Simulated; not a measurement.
# Calculated records

```json
{"subject": "The honeycomb SiC monolayer under a gate", "lattice_ang": [[3.0912, 0.0, 0.0], [-1.5456, 2.6771, -0.0], [0.0, 0.0, 30.0]], "atoms": [["C", 0.6667, 0.3333, 0.5], ["Si", 0.3333, 0.6667, 0.5]], "method": "plane-wave DFT, PBE-D3(BJ), built-in PAW (and 2 further levels or steps)", "program": "unnamed code", "settings_of_one_run": "cutoff 420 eV, 90×90×1 k-mesh, Fermi-Dirac occupations, smearing width 0.02585 eV, 1 layers, stack honeycomb SiC monolayer, gates one, above, added electrons 0, PAW set soft 2, distance from the layer to a gate 5 Å", "cost": "15 runs, 10 min in all on 4 threads of Intel Xeon Platinum 8488C (Sapphire Rapids), shared host (the runs of this entry)", "notes": "The program’s warnings: xc potential rough in thin density.", "results": {"gap_with_uncharged_gates": "2.56 eV", "gate_voltage_at_10x1e13_holes_per_cm2": "-8.17 V", "fermi_level_shift_at_10x1e13_holes_per_cm2": "-1.53 eV", "gate_voltage_at_10x1e13_electrons_per_cm2": "+7.54 V", "fermi_level_shift_at_10x1e13_electrons_per_cm2": "+1.31 eV", "total_capacitance_near_8x1e13_holes_per_cm2": "2.30 µF/cm²", "mean_quantum_capacitance_near_8x1e13_holes_per_cm2": "66 µF/cm²"}}
```

[Logs are printed without paths, hosts, clocks, repeated set-up lines and the standing remarks that a program may print on its own settings, such as how far it seeks lower states.]

[Hosts, paths, dates, database ids (printed as entryN), source tags and the programs' standing remarks are cut or masked in the printed files.]

[Maps of the electrostatic potential energy from the program leave out the sawtooth potential of an applied field or a dipole correction, so their vacuum need not be flat; planar profiles and work functions include it.]
